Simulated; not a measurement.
# Lattice dynamics of Hf2CF2 monolayer

Aim: the vibrations of Hf2CF2 monolayer, their spectra, and whether the structure is stable.

Method: DFT PBEsol, scalar-relativistic, plane waves, PAW.

## Step 1: The structure

The cell holds 5 atoms: 1 C, 2 Hf and 2 F. Its edges and angles: a = 3.260 Å, b = 3.260 Å, c = 20.000 Å, α = 90.0°, β = 90.0°, γ = 120.0°. Vacuum lies along c.

Structure file:

```cif
data_structure
_symmetry_space_group_name_H-M 'P 1'
_symmetry_Int_Tables_number 1
_cell_length_a 3.2600
_cell_length_b 3.2600
_cell_length_c 20.0000
_cell_angle_alpha 90.000
_cell_angle_beta 90.000
_cell_angle_gamma 120.000
_cell_volume 184.08
loop_
_atom_site_label
_atom_site_type_symbol
_atom_site_fract_x
_atom_site_fract_y
_atom_site_fract_z
_atom_site_occupancy
C1 C 0.00000 0.00000 0.50000 1
Hf2 Hf 0.33333 0.66667 0.56000 1
Hf3 Hf 0.66667 0.33333 0.44000 1
F4 F 0.66667 0.33333 0.61750 1
F5 F 0.33333 0.66667 0.38250 1
```

## Step 2: Coarse relaxation

The start is far from rest, so a relaxation with loose tolerances brings it close first.

The program solves this slab on a cell height of its own, 33.2 Å, in place of the one typed.

The input, input.yaml:

```yaml
crystal:
  lattice:
    - [3.26, 0.0, 0.0]
    - [-1.63, 2.82324, 0.0]
    - [0.0, 0.0, 20.0]
  atoms:
    - { symbol: C, position: [0.0, 0.0, 0.5] }
    - { symbol: Hf, position: [0.333333, 0.666667, 0.56] }
    - { symbol: Hf, position: [0.666667, 0.333333, 0.44] }
    - { symbol: F, position: [0.666667, 0.333333, 0.6175] }
    - { symbol: F, position: [0.333333, 0.666667, 0.3825] }
  periodic: [true, true, false]
kpoints:
  mp_grid: { grid: [9, 9, 1] }
hamiltonian:
  xc: pbesol
scf:
  occupations: { method: gaussian, width: 0.1 }
output:
  forces: true
  stress: true
  eigenvalues: true
relax:
  adjacent_minimum: "off"
  f_tol: 0.05
  max_steps: 80
  cell: { stress_2d_tol: 0.02 }
```

The run is started by

```bash
$ dft run input.yaml --threads 8 --pin off --max-ram 14336MiB --backend cpu --events-out ev --progress --plain --runs-dir out
```

Numbers of over 12 decimals in the logs are rounded to 6 here.

What it wrote:

```text
[...]
cell:  # Å, volume = 301.1800 Å³
    - [3.236523, 0, 0]
    - [-1.618262, 2.802911, 0]
    - [0, 0, 33.2]
  atoms:
    - { symbol: C, position: [0, 0, 0.301205] }
    - { symbol: Hf, position: [0.333333, 0.666667, 0.337120] }
    - { symbol: Hf, position: [0.666667, 0.333333, 0.265290] }
    - { symbol: F, position: [0.666667, 0.333333, 0.377360] }
    - { symbol: F, position: [0.333333, 0.666667, 0.225050] }
[key lines of the parts left out:]
SCF converged after 7 iterations
Free energy (F): -33049.117481 eV
Fermi energy:    -3.778954 eV
P = ½ c Tr σ = -0.0036 N/m
```

The job ended after 16 s (8 threads of Arm Neoverse V2, shared host; peak memory 0.98 GiB; 1.8 min of CPU time).

Relaxation path:

| step | energy less that of the first step (eV) | largest force component (eV/Å) | volume (Å³) |
| --- | --- | --- | --- |
| 1 | 0.0000 | 1.8349 | 305.56 |
| 2 | -0.3304 | 0.1380 | 298.73 |
| 3 | -0.3321 | 0.0726 | 301.95 |
| 4 | -0.3325 | 0.1000 | 301.45 |
| 5 | -0.3329 | 0.0006 | 301.33 |
| 6* | -0.3302 | 0.0003 | 301.33 |
| 7 | -0.3303 | 0.0002 | 301.18 |
| 8* | -0.3302 | 0.0002 | 301.18 |

Relaxation steps marked * repeat the geometry before them on a plane-wave basis chosen anew for their cell, so energy and pressure can jump there.

Forces are held to the 12 operations that the run works with; a distortion that breaks them can't arise in this run.

| cell as run | before | after | change |
| --- | --- | --- | --- |
| a (Å) | 3.260 | 3.237 | -0.7 % |
| b (Å) | 3.260 | 3.237 | -0.7 % |

The atoms that moved most (Å, along periodic axes as changes of fractional coordinates times the final cell, across vacuum about the mean position):

```
atom     dx     dy      dz  length
  F4  0.000  0.000   0.178   0.178
  F5  0.000  0.000  -0.178   0.178
 Hf3  0.000  0.000   0.008   0.008
 Hf2  0.000  0.000  -0.008   0.008
```

Numbers from this step:

```yaml
gap_on_the_k_mesh: 0 eV
area_per_atom: 1.814 Å²
```

The relaxation ends with a largest force component of 2.0e-4 eV/Å.

## Step 3: Bringing the structure to rest

The cell and atoms are relaxed, since residual forces and stress would shift the frequencies.

The input, input.yaml:

```yaml
crystal:
  lattice:
    - [3.2365232264, 0.0, 0.0]
    - [-1.6182616132, 2.802911334, 0.0]
    - [0.0, 0.0, 33.2]
  atoms:
    - { symbol: C, position: [0.0, 0.0, 0.3012048193] }
    - { symbol: Hf, position: [0.3333333333, 0.6666666667, 0.3371197013] }
    - { symbol: Hf, position: [0.6666666667, 0.3333333333, 0.2652899372] }
    - { symbol: F, position: [0.6666666667, 0.3333333333, 0.3773597212] }
    - { symbol: F, position: [0.3333333333, 0.6666666667, 0.2250499174] }
  periodic: [true, true, false]
kpoints:
  mp_grid: { grid: [12, 12, 1] }
hamiltonian:
  xc: pbesol
scf:
  occupations: { method: gaussian, width: 0.1 }
output:
  forces: true
  stress: true
  eigenvalues: true
  write_density: true
  write_potential: true
  elf: true
  volumetric_format: npy
relax:
  adjacent_minimum: "off"
  f_tol: 0.005
  max_steps: 80
  cell: { stress_2d_tol: 0.02 }
```

What it wrote:

```text
[...]
Crystal: 5 atoms, lattice volume = 301.180 Å³
Basis set: ecut = 420 eV, 6003 PW (Γ), exchange–correlation on 48×48×450 points (8 copies of the dense FFT grid, shifted against one another)
Bands: 42, of which v1, the nominal top of the filled ones, is band 35 counted from 1 (34 counted from 0)
Symmetry: 12 space group operations
[...]
k-points: 19 of 144
[...]
SCF iter   1: F=—  HF=-33049.106011 eV  |F-HF|=—  |Δ(HF+E_count)|=         —  Δρ=3.74e-3  dr2=2.91e-2  ethr=1.77e-3  ⟨swp⟩=10.9  Hψ=4590  notcnv=0
[...]
SCF iter   9: F=-33049.104358 eV  HF=-33049.104358 eV  |F-HF|=1.62e-9  |Δ(HF+E_count)|=   2.24e-8  Δρ=2.60e-7  dr2=2.07e-10  ethr=4.65e-12  ⟨swp⟩=11.6  Hψ=7444  notcnv=0
SCF 1 converged in 9 iterations: F = -33049.104358 eV  dr2 = 2.07e-10
[...]
relax step   1: F+E_penalty+E_count = -33049.10435769 eV  Δ(F+E_penalty+E_count) = +0.000e0 eV  max|allowed force component| = 1.498e-1 eV/Å  Δτ_max = 0.0000 Å  P = -0.092 N/m  Ω = 301.180 Å³  fix = [c, alpha, beta]  reactions: c -0.000 N/m  (9 SCF iters, dr2 threshold 1.00e-7 eV, accepted)
Crystal: 5 atoms, lattice volume = 300.185 Å³
[...]
SCF iter   5: F=-33049.104420 eV  HF=-33049.104420 eV  |F-HF|=7.04e-8  |Δ(HF+E_count)|=   6.63e-7  Δρ=9.06e-6  dr2=1.63e-7  ethr=7.14e-10  ⟨swp⟩=21.3  Hψ=11729  notcnv=0
SCF 2 converged in 5 iterations: F = -33049.104420 eV  dr2 = 1.63e-7
relax step   2: F+E_penalty+E_count = -33049.10442039 eV  Δ(F+E_penalty+E_count) = -6.270e-5 eV  max|allowed force component| = 1.748e-1 eV/Å  Δτ_max = 0.0130 Å  P = -0.087 N/m  Ω = 300.185 Å³  energy of the carried Pulay correction = +7.270e-4 eV  fix = [c, alpha, beta]  (5 SCF iters, dr2 threshold 5.00e-7 eV, rejected (line search))
Crystal: 5 atoms, lattice volume = 300.867 Å³
[...]
SCF iter   9: F=-33049.105336 eV  HF=-33049.105336 eV  |F-HF|=2.18e-10  |Δ(HF+E_count)|=  4.37e-11  Δρ=3.87e-8  dr2=3.01e-12  ethr=1.00e-12  ⟨swp⟩=14.0  Hψ=7396  notcnv=0
SCF 3 converged in 9 iterations: F = -33049.105336 eV  dr2 = 3.01e-12
relax step   3: F+E_penalty+E_count = -33049.10533627 eV  Δ(F+E_penalty+E_count) = -9.786e-4 eV  max|allowed force component| = 7.507e-3 eV/Å  Δτ_max = 0.0048 Å  P = -0.045 N/m  Ω = 300.867 Å³  energy of the carried Pulay correction = +2.287e-4 eV  fix = [c, alpha, beta]  reactions: c -0.000 N/m  (9 SCF iters, accepted)
[...]
relax step   4: F+E_penalty+E_count = -33049.10542536 eV  Δ(F+E_penalty+E_count) = -8.909e-5 eV  max|allowed force component| = 2.100e-3 eV/Å  Δτ_max = 0.0011 Å  P = -0.012 N/m  Ω = 300.755 Å³  energy of the carried Pulay correction = +3.101e-4 eV  fix = [c, alpha, beta]  reactions: c -0.000 N/m  (5 SCF iters, dr2 threshold 3.52e-9 eV, accepted)
[...]
SCF iter   7: F=-33049.105088 eV  HF=-33049.105088 eV  |F-HF|=1.82e-10  |Δ(HF+E_count)|=  2.62e-10  Δρ=2.35e-8  dr2=1.05e-12  ethr=1.00e-12  ⟨swp⟩=15.5  Hψ=7058  notcnv=0
SCF 5 converged in 7 iterations: F = -33049.105088 eV  dr2 = 1.05e-12
relax step   5: F+E_penalty+E_count = -33049.10508774 eV  Δ(F+E_penalty+E_count) = +3.376e-4 eV  max|allowed force component| = 2.065e-3 eV/Å  Δτ_max = 0.0000 Å  P = -0.019 N/m  Ω = 300.755 Å³  fix = [c, alpha, beta]  reactions: c -0.000 N/m  stress off target by 1.91e-2 N/m on what of the cell is left free  SCF on the basis re-selected at this cell (its energy is not comparable with the rows above)  (7 SCF iters)
[...]
WARN: The output density's exchange-correlation potential varies sharply where the density is thin. Do not read a vacuum level from v_tot or v_xc, or from such a field of the output density. On a cell that repeats whose density bears no net charge and no dipole along the vacuum's axis use v_es (v_loc + v_h of the components); under efield.dipole_correction with no amplitude use v_es + v_field, which holds any externa [...]
SCF converged after 7 iterations
Free energy (F): -33049.105088 eV
[...]
Internal energy: -33049.097415 eV  (E = F + TS)
E sigma→0 (E₀):  -33049.101251 eV
Entropy (-TS):   -0.007673 eV (-1.535 meV/atom)
Fermi energy:    -3.653692 eV
[...]
--- Forces (eV/Å), atoms counted from 1 ---
  atom   1  C      0.00000000     0.00000000     0.00000000
  atom   2  Hf     0.00000000     0.00000000    -0.00087280
  atom   3  Hf     0.00000000    -0.00000000     0.00087280
  atom   4  F      0.00000000    -0.00000000    -0.00206491
  atom   5  F      0.00000000     0.00000000     0.00206491
  max |Σ_I F_I| component: 2.78e-17 eV/Å
--- 2D stress c σ (N/m, compression-positive) ---
       -0.019061      -0.000000      -0.000000
       -0.000000      -0.019061      -0.000000
       -0.000000      -0.000000      -0.000000
  P = ½ c Tr σ = -0.0191 N/m
--- Band table (eV; the first three rows and the last of 19) ---
  k-point 0: bands = [... 31 lower, -8.5454, -7.0075, -7.0075, -3.3746, -3.3746, -3.0494, -2.1593, -2.0003, ... 3 higher]
  k-point 1: bands = [... 31 lower, -8.4670, -7.2601, -7.0284, -3.7050, -3.2037, -2.9919, -1.9363, -1.8751, ... 3 higher]
  k-point 2: bands = [... 31 lower, -8.2883, -7.7779, -7.0654, -4.3490, -2.8133, -2.7139, -1.7671, -1.5730, ... 3 higher]
  k-point 18: bands = [... 31 lower, -8.4434, -8.4434, -7.4226, -3.1755, -2.3019, -2.3019, -0.6412, 0.0267, ... 3 higher]
  ° read free of the cell's end (the report's vacuum.weakly_bound_levels)
--- Relaxed structure (4 steps of the walk, 3 accepted, 1 SCFs on fresh bases) ---
[...]
cell:  # Å, volume = 300.7553 Å³
    - [3.234240, 0.0, 0]
    - [-1.617120, 2.800934, 0]
    - [0, 0, 33.2]
  atoms:
    - { symbol: C, position: [0, 0, 0.30120481928] }
    - { symbol: Hf, position: [0.333333, 0.666667, 0.337271] }
    - { symbol: Hf, position: [0.666667, 0.333333, 0.265139] }
    - { symbol: F, position: [0.666667, 0.333333, 0.377378] }
    - { symbol: F, position: [0.333333, 0.666667, 0.225031] }
```

It took 17 s on 8 threads; peak memory 1 GiB; 2 min of CPU time.

The steps of the relaxation:

```
step  energy less that of the first step (eV)  largest force component (eV/Å)  volume (Å³)
   1                                   0.0000                          0.1498       301.18
   2                                  -0.0001                          0.1748       300.19
   3                                  -0.0010                          0.0075       300.87
   4                                  -0.0011                          0.0021       300.76
  5*                                  -0.0007                          0.0021       300.76
```

Relaxation steps marked * repeat the geometry before them on a plane-wave basis chosen anew for their cell, so energy and pressure can jump there. Relaxation step 2 was tried and not accepted.

Forces are held to the 12 operations that the run works with; a distortion that breaks them can't arise in this run.

```
cell as run  before  after  change
      a (Å)   3.237  3.234  -0.1 %
      b (Å)   3.237  3.234  -0.1 %
```

The relaxed structure:

```xyz
5
Lattice="3.2342 0.0000 0.0000 -1.6171 2.8009 0.0000 0.0000 0.0000 33.2000" Properties=species:S:1:pos:R:3
C     0.0000    0.0000   10.0000
Hf    0.0000    1.8673   11.1974
Hf    1.6171    0.9336    8.8026
F     1.6171    0.9336   12.5290
F     0.0000    1.8673    7.4710
```

This step gave:

```yaml
area_per_atom: 1.812 Å²
```

Valence density in the ac plane at fractional y = 0.333, with atoms of Hf and F within 0.2 Å of it. It is the smooth field of the valence electrons, not physical close to the nuclei.

Values in e/Å³, 24 rows by 14 columns, each cell a mean:
```
 0  0  0  0  0  0  0  0  0  0  0  0  0  0
 0  0  0  0  0  0  0  0  0  0  0  0  0  0
 0  0  0  0  0  0  0  0  0  0  0  0  0  0
 0  0  0  0  0  0  0  0  0  0  0  0  0  0
 0  0  0  0  0  0  0  0  0  0  0  0  0  0
 0  0  0  0  0  0  0  0  0  0  0  0  0  0
 0  0  0  0  0  0  0  0  0  0  0  0  0  0
 0  0  0  0  0  0  0  0  0  0  0  0  0  0
 0  0  0  0  0  0  0  0  0  0  0  0  0  0
 0  0  0  0  0  0  0  0  0  0  0  0  0  0
 0  0  0  0  0  0  0  0  0  0  0  0  0  0
 0  0  0  0  0  0  0  0  0  0  0  0  0  0
 0  0  0  0  0  0  0  0  0  0  0  0  0  0
 0  0  0  0  0  0  0  0  0  0  0  0  0  0
 0  0  0  0  0  0  0  1  3  5  4  2  1  0
 0  0  1  1  0  0  0  1  1  2  2  1  1  0
 0  1  1  1  0  0  0  0  0  0  0  0  0  0
 0  0  0  0  0  1  2  7 14 19 17 10  4  1
 0  0  0  0  0  0  0  0  1  1  1  1  0  0
 0  0  0  0  0  0  0  0  0  0  0  0  0  0
 0  0  0  0  0  0  0  0  0  0  0  0  0  0
 0  0  0  0  0  0  0  0  0  0  0  0  0  0
 0  0  0  0  0  0  0  0  0  0  0  0  0  0
 0  0  0  0  0  0  0  0  0  0  0  0  0  0
```
Columns run along a (3.2 Å), rows up along c (33.2 Å). Atoms in or near the plane, at fractional coordinates: Hf at (0.67, 0.27), F at (0.67, 0.38).

ELF in the ac plane at fractional y = 0.333, with atoms of Hf and F within 0.2 Å of it. It is the smooth field of the valence electrons, not physical close to the nuclei.

Ten even steps from '0' (0.00) to '9' (0.80), each cell a mean:
```
00000000000000000
00000000000000000
00000000000000000
00000000000000000
00000000000000000
00000000000000000
00000000000000000
00000000000000000
00000000000000000
00000000000000000
00000000000000000
00000000000000000
00000000000000000
00000000001110000
20000136888888875
12222112455555432
45555543333333334
22343224799999863
24554321122222111
01111100000000000
00000000000000000
00000000000000000
00000000000000000
00000000000000000
```
Columns run along a (3.2 Å), rows up along c (33.2 Å). Atoms in or near the plane, at fractional coordinates: Hf at (0.67, 0.27), F at (0.67, 0.38).

Electrostatic potential energy in the ac plane at fractional y = 0.333, with atoms of Hf and F within 0.2 Å of it. With pseudopotentials it is smooth inside the atoms' cores, unlike the true potential.

Ten even steps from '_' (-31 eV) to '@' (0 eV), each cell a mean:
```
@@@@@@@@@@@@@@@@@@@@@@@@@@@@@@@@@@
@@@@@@@@@@@@@@@@@@@@@@@@@@@@@@@@@@
@@@@@@@@@@@@@@@@@@@@@@@@@@@@@@@@@@
@@@@@@@@@@@@@@@@@@@@@@@@@@@@@@@@@@
@@@@@@@@@@@@@@@@@@@@@@@@@@@@@@@@@@
@@@@@@@@@@@@@@@@@@@@@@@@@@@@@@@@@@
@@@@@@@@@@@@@@@@@@@@@@@@@@@@@@@@@@
@@@@@@@@@@@@@@@@@@@@@@@@@@@@@@@@@@
@@@@@@@@@@@@@@@@@@@@@@@@@@@@@@@@@@
@@@@@@@@@@@@@@@@@@@@@@@@@@@@@@@@@@
@@@@@@@@@@@@@@@@@@@@@@@@@@@@@@@@@@
@@@@@@@@@@@@@@@@@@@@@@@@@@@@@@@@@@
@@@@@@@@@@@@@@@@@@@@@@@@@@@@@@@@@@
@@@@@@@@@@@@@@@@@@@@@@@@@@@@@@@@@@
@@@@@@@@@@@@@@@@##====----==++%%@@
**++====++++**####**++++++++**####
####******########################
**##%%%%%%##++::________________--
%%%%%%@@%%%%%%####**++++++++**##%%
@@@@@@@@@@@@@@@@@@@@@@@@@@@@@@@@@@
@@@@@@@@@@@@@@@@@@@@@@@@@@@@@@@@@@
@@@@@@@@@@@@@@@@@@@@@@@@@@@@@@@@@@
@@@@@@@@@@@@@@@@@@@@@@@@@@@@@@@@@@
@@@@@@@@@@@@@@@@@@@@@@@@@@@@@@@@@@
```
Columns run along a (3.2 Å; values clipped at the 3rd and 97th percentile), rows up along c (33.2 Å). Atoms in or near the plane, at fractional coordinates: Hf at (0.67, 0.27), F at (0.67, 0.38).

(Part 1 of 3 ends here.)

[Logs are printed without paths, hosts, clocks, repeated set-up lines and the standing remarks that a program may print on its own settings, such as how far it seeks lower states.]

[Hosts, paths, dates, database ids (printed as entryN), source tags and the programs' standing remarks are cut or masked in the printed files.]
